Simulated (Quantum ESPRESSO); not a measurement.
# 2H-MoSSe, 1 layer: a series in the field along the normal, part 2 of 4

Wanted: a table for 2H-MoSSe, 1 layer against the field along the normal, and what can be fitted to it.

Quantum ESPRESSO 7.5; plane-wave DFT, PBE, PseudoDojo fully relativistic norm-conserving pseudopotentials.

So far. Step 2 (Variable-cell relaxation of the reference):  The last row is no step: it is a fresh SCF in the final cell with a new plane-wave basis, +0 meV from the row before.

## (3) SCF with pw.x, 0 V/Å

The self-consistent run of this member.

Level of this step: plane-wave DFT, PBE, PseudoDojo fully relativistic norm-conserving pseudopotentials (Quantum ESPRESSO 7.5).

File m0.scf.in:

```
&control
  prefix = 'm0.scf'
  outdir = './out'
  pseudo_dir = './pseudo'
  calculation = 'scf'
  tprnfor = .true.
  tefield = .true.
  dipfield = .true.
/
&system
  ibrav = 0
  nat = 3
  ntyp = 3
  ecutwfc = 78
  ecutrho = 312
  occupations = 'smearing'
  smearing = 'fd'
  degauss = 0.002
  edir = 3
  emaxpos = 0.97
  eopreg = 0.04
  eamp = 0.0
  noncolin = .true.
  lspinorb = .true.
  nbnd = 42
/
&electrons
  conv_thr = 1e-09
  mixing_beta = 0.4
  electron_maxstep = 120
  mixing_mode = 'plain'
/
ATOMIC_SPECIES
  Se  78.9710  Se.dojo-fr-pbe-0.4-standard.upf
  Mo  95.9500  Mo.dojo-fr-pbe-0.4-standard.upf
  S   32.0600  S.dojo-fr-pbe-0.4-standard.upf
CELL_PARAMETERS angstrom
  3.21824305600000 0.00000000000000 0.00000000000000
  -1.60912152800000 2.78708024200000 0.00000000000000
  0.00000000000000 0.00000000000000 20.39307137800000
ATOMIC_POSITIONS crystal
  Se  0.333333333300 0.666666666700 0.420951816100
  Mo  0.000000000000 0.000000000000 0.504718729100
  S   0.333333333300 0.666666666700 0.579816111300
K_POINTS automatic
  6 6 1 0 0 0
```

Launch:

```
> OMP_NUM_THREADS=1 mpirun -n 4 pw.x -nk 2 -in m0.scf.in > m0.scf.out
```

The log of the run:

```text
[banner, memory and clock lines left out]
Program PWSCF v.7.5 starts
[citation notice left out]

[...]
bravais-lattice index     =            0
     lattice parameter (alat)  =       6.0816  a.u.
     unit-cell volume          =    1234.3762 (a.u.)^3
     number of atoms/cell      =            3
     number of atomic types    =            3
     number of electrons       =        36.00
     number of Kohn-Sham states=           42
     kinetic-energy cutoff     =      78.0000  Ry
     charge density cutoff     =     312.0000  Ry
     scf convergence threshold =      1.0E-09
     mixing beta               =       0.4000
     number of iterations used =            8  plain     mixing
     Exchange-correlation= PBE
                           (   1   4   3   4   0   0   0)
     Non magnetic calculation with spin-orbit

[...]
PseudoPot. # 1 for Se read from file:
     ./pseudo/Se.dojo-fr-pbe-0.4-standard.upf
     Pseudo is Norm-conserving + core correction, Zval = 16.0
     Generated using ONCVPSP code by D. R. Hamann
     Using radial grid of 1214 points, 10 beta functions with:
                l(1) =   0
                l(2) =   0
                l(3) =   1
                l(4) =   1
                l(5) =   1
                l(6) =   1
                l(7) =   2
                l(8) =   2
                l(9) =   2
               l(10) =   2

     PseudoPot. # 2 for Mo read from file:
     ./pseudo/Mo.dojo-fr-pbe-0.4-standard.upf
     Pseudo is Norm-conserving + core correction, Zval = 14.0
     Generated using ONCVPSP code by D. R. Hamann
     Using radial grid of 1640 points, 10 beta functions with:
                l(1) =   0
                l(2) =   0
                l(3) =   1
                l(4) =   1
                l(5) =   1
                l(6) =   1
                l(7) =   2
                l(8) =   2
                l(9) =   2
               l(10) =   2

     PseudoPot. # 3 for S  read from file:
     ./pseudo/S.dojo-fr-pbe-0.4-standard.upf
     Pseudo is Norm-conserving + core correction, Zval =  6.0
     Generated using ONCVPSP code by D. R. Hamann
     Using radial grid of 1146 points, 10 beta functions with:
                l(1) =   0
                l(2) =   0
                l(3) =   1
                l(4) =   1
                l(5) =   1
                l(6) =   1
                l(7) =   2
                l(8) =   2
                l(9) =   2
               l(10) =   2

     atomic species   valence    mass     pseudopotential
     Se               16.00    78.97100     Se( 1.00)
     Mo               14.00    95.95000     Mo( 1.00)
     S                 6.00    32.06000     S ( 1.00)

     No symmetry found

[...]
number of k points=    20  Fermi-Dirac smearing, width (Ry)=  0.0020
[...]
Dense  grid:   114817 G-vectors     FFT dimensions: (  36,  36, 225)

     Initial potential from superposition of free atoms

     starting charge      35.9985, renormalised to      36.0000

     negative rho (up, down):  3.527E-05 0.000E+00

     Adding external electric field

     Computed dipole along edir(3) :
        Dipole                0.0013 Ry au,          0.0034 Debye
        Dipole field          0.0000 Ry au,

        Potential amp.       -0.0010 Ry
        Total length         36.9958 bohr

     Starting wfcs are   46 randomized atomic wfcs

     per-process dynamical memory:   169.5 Mb

     Self-consistent Calculation

     iteration #  1     ecut=    78.00 Ry     beta= 0.40
     Davidson diagonalization with overlap
     ethr =  1.00E-02,  avg # of iterations =  2.6

     negative rho (up, down):  3.386E-07 0.000E+00

     Adding external electric field

     Computed dipole along edir(3) :
        Dipole               -0.2106 Ry au,         -0.5354 Debye
        Dipole field         -0.0021 Ry au,

        Potential amp.        0.1587 Ry
        Total length         36.9958 bohr

     total energy              =    -405.08621785 Ry
     estimated scf accuracy    <       0.36713550 Ry

     iteration #  2     ecut=    78.00 Ry     beta= 0.40
[...]
negative rho (up, down):  2.122E-07 0.000E+00

[...]
Dipole                0.0074 Ry au,          0.0189 Debye
[...]
total energy              =    -405.10679582 Ry
     estimated scf accuracy    <       0.81923129 Ry

     iteration #  3     ecut=    78.00 Ry     beta= 0.40
[...]
negative rho (up, down):  9.185E-08 0.000E+00

[...]
Dipole               -0.1877 Ry au,         -0.4771 Debye
[...]
total energy              =    -405.20656324 Ry
     estimated scf accuracy    <       0.03788197 Ry

     iteration #  4     ecut=    78.00 Ry     beta= 0.40
[...]
negative rho (up, down):  2.070E-08 0.000E+00

[...]
Dipole               -0.0541 Ry au,         -0.1374 Debye
[...]
total energy              =    -405.20883095 Ry
     estimated scf accuracy    <       0.10820210 Ry

     iteration #  5     ecut=    78.00 Ry     beta= 0.40
[...]
negative rho (up, down):  1.035E-08 0.000E+00

[...]
Dipole               -0.0620 Ry au,         -0.1575 Debye
[...]
total energy              =    -405.21622435 Ry
     estimated scf accuracy    <       0.00491905 Ry

     iteration #  6     ecut=    78.00 Ry     beta= 0.40
[...]
Dipole               -0.0765 Ry au,         -0.1945 Debye
[...]
total energy              =    -405.21708697 Ry
     estimated scf accuracy    <       0.00104471 Ry

[...]
iteration #  9     ecut=    78.00 Ry     beta= 0.40
[...]
Dipole               -0.0695 Ry au,         -0.1767 Debye
[...]
total energy              =    -405.21721166 Ry
     estimated scf accuracy    <       0.00000120 Ry

     iteration # 10     ecut=    78.00 Ry     beta= 0.40
[...]
Dipole               -0.0692 Ry au,         -0.1759 Debye
[...]
total energy              =    -405.21721199 Ry
     estimated scf accuracy    <       0.00000055 Ry

     iteration # 11     ecut=    78.00 Ry     beta= 0.40
[...]
Dipole               -0.0692 Ry au,         -0.1760 Debye
[...]
total energy              =    -405.21721205 Ry
     estimated scf accuracy    <       0.00000001 Ry

     iteration # 12     ecut=    78.00 Ry     beta= 0.40
[...]
Dipole               -0.0693 Ry au,         -0.1761 Debye
[...]
End of self-consistent calculation

          k = 0.0000 0.0000 0.0000 ( 14419 PWs)   bands (ev):

   -61.0532 -61.0532 -48.2601 -48.2601 -48.2107 -48.2107 -47.3766 -47.3766
   -47.3343 -47.3343 -47.3130 -47.3130 -36.7987 -36.7987 -34.3740 -34.3740
   -34.2149 -34.2149 -14.5787 -14.5787 -13.2671 -13.2671  -5.8222  -5.8222
    -2.7357  -2.7357  -2.6985  -2.6985  -2.2713  -2.2713  -1.4910  -1.4910
    -1.3598  -1.3598  -0.3490  -0.3490   2.5505   2.5505   2.6472   2.6472
     2.8514   2.8514

          k = 0.0000 0.1925 0.0000 ( 14399 PWs)   bands (ev):

   -61.0452 -61.0452 -48.2596 -48.2595 -48.2107 -48.2104 -47.3758 -47.3757
   -47.3345 -47.3345 -47.3128 -47.3125 -36.8214 -36.8210 -34.3864 -34.3854
   -34.2672 -34.2670 -14.1925 -14.1834 -13.0829 -13.0656  -5.4038  -5.3834
    -3.5757  -3.5552  -3.0284  -2.9342  -2.5027  -2.4864  -1.8204  -1.8071
    -1.4597  -1.3551  -0.5774  -0.5538   1.8611   1.8692   2.3059   2.3702
     2.4354   2.4607

[...]
the Fermi energy is     0.6804 ev

!    total energy              =    -405.21721206 Ry
     estimated scf accuracy    <          5.5E-10 Ry
     smearing contrib. (-TS)   =      -0.00000000 Ry
     internal energy E=F+TS    =    -405.21721206 Ry

     The total energy is F=E-TS. E is the sum of the following terms:
     one-electron contribution =   -2146.49263139 Ry
     hartree contribution      =    1070.77565486 Ry
     xc contribution           =     -75.44920720 Ry
     ewald contribution        =     745.94892280 Ry
     electric field correction =       0.00004886 Ry

     convergence has been achieved in  12 iterations

     Forces acting on atoms (cartesian axes, Ry/au):

     atom    1 type  1   force =     0.00000010   -0.00000020   -0.00659613
     atom    2 type  2   force =    -0.00000011    0.00000008    0.00054967
     atom    3 type  3   force =     0.00000001    0.00000013    0.00604645

     Total force =     0.008965     Total SCF correction =     0.000091

[...]
```

The job ended after 2.8 min (4 MPI ranks of Arm Neoverse V1, shared host; peak memory 1.1 GiB).

Numbers from this step:

* free energy: -5513.2610 eV
* Fermi energy: 0.6804 eV
* dipole along the normal: -0.03666 e·Å
* valence top, on the run's zero: -0.1934 eV
* conduction bottom, on the run's zero: 1.379 eV
* gap by band count: 1.572 eV

## (4) Electrostatic potential, 0 V/Å

plot_num = 11 writes the bare and Hartree potential, from which vacuum levels or, in a crystal, the mean potential are read.

File m0.pot.in:

```
&inputpp
  prefix = 'm0.scf'
  outdir = './out'
  filplot = 'm0.pot.dat'
  plot_num = 11
/
```

Launch:

```
> OMP_NUM_THREADS=1 mpirun -n 4 pp.x -in m0.pot.in > m0.pot.out
```

The log of the run:

```text
[banner, memory and clock lines left out]
Program POST-PROC v.7.5 starts

          URL

     ./out/m0.scf.save/

     IMPORTANT: XC functional enforced from input :
     Exchange-correlation= PBE
                           (   1   4   3   4   0   0   0)
     Any further DFT definition will be discarded
     Please, verify this is what you really want

     Adding external electric field

     Computed dipole along edir(3) :
        Dipole               -0.0693 Ry au,         -0.1761 Debye
        Dipole field         -0.0007 Ry au,

        Potential amp.        0.0522 Ry
        Total length         36.9958 bohr

     Calling punch_plot, plot_num =  11

     Adding external electric field

     Computed dipole along edir(3) :
        Dipole               -0.0693 Ry au,         -0.1761 Debye
        Dipole field         -0.0007 Ry au,

        Potential amp.        0.0522 Ry
        Total length         36.9958 bohr

     Writing data to file  m0.pot.dat
     Message from routine chdens:
     namelist plot not found or invalid, exiting
```

It took 1 s on 4 MPI ranks; peak memory 0.09 GiB.

Read from the output:

| Quantity | Value |
| --- | --- |
| slope of the potential above | 1.73e-5 eV/Å |
| upper vacuum line continued to the top atoms, over the valence top | 5.911 eV |
| slope of the potential below | -2.53e-5 eV/Å |
| lower vacuum line continued to the bottom atoms, over the valence top | 5.171 eV |
| vacuum level at the upper face over the valence top of the mesh | 5.911 eV |
| vacuum level at the lower face over the valence top of the mesh | 5.171 eV |

Electrostatic potential energy of an electron, with the sawtooth; zero at the highest filled level of the SCF mesh. Table of potential energy, planar mean by z:

z (Å), potential energy, planar mean (eV) and a bar from the least value:
```
      0.0        5.4 #############################
      0.5        5.2 #############################
      1.0        5.2 #############################
      1.5        5.2 #############################
      2.0        5.2 #############################
      2.5        5.2 #############################
      3.0        5.2 #############################
      3.5        5.2 #############################
      4.0        5.2 #############################
      4.5        5.2 #############################
      5.0        5.2 #############################
      5.5        5.2 #############################
      6.0        5.1 #############################
      6.5        5.1 #############################
      7.0        4.7 #############################
      7.5        2.9 ###########################
      8.0       -4.2 #####################
      8.5      -13.6 ############
      9.0       -9.3 ################
      9.5       -5.4 ###################
     10.0      -22.3 ####
     10.5      -26.2 
     11.0       -7.1 ##################
     11.5       -9.9 ###############
     12.0      -11.2 ##############
     12.5        0.1 #########################
     13.0        4.7 #############################
     13.5        5.7 ##############################
     14.0        5.9 ##############################
     14.5        5.9 ##############################
     15.0        5.9 ##############################
     15.5        5.9 ##############################
     16.0        5.9 ##############################
     16.5        5.9 ##############################
     17.0        5.9 ##############################
     17.5        5.9 ##############################
     18.0        5.9 ##############################
     18.5        5.9 ##############################
     19.0        5.9 ##############################
     19.5        5.9 ##############################
     20.0        5.7 ##############################
```

[end of part 2 of 4]

[Logs are printed without paths, hosts, clocks, repeated set-up lines and the standing remarks that a program may print on its own settings, such as how far it seeks lower states.]

[Hosts, paths, dates, database ids (printed as entryN), source tags and the programs' standing remarks are cut or masked in the printed files.]

[Maps of the electrostatic potential energy from the unnamed code leave out the sawtooth potential of an applied field or a dipole correction, so their vacuum need not be flat; planar profiles and work functions include it.]
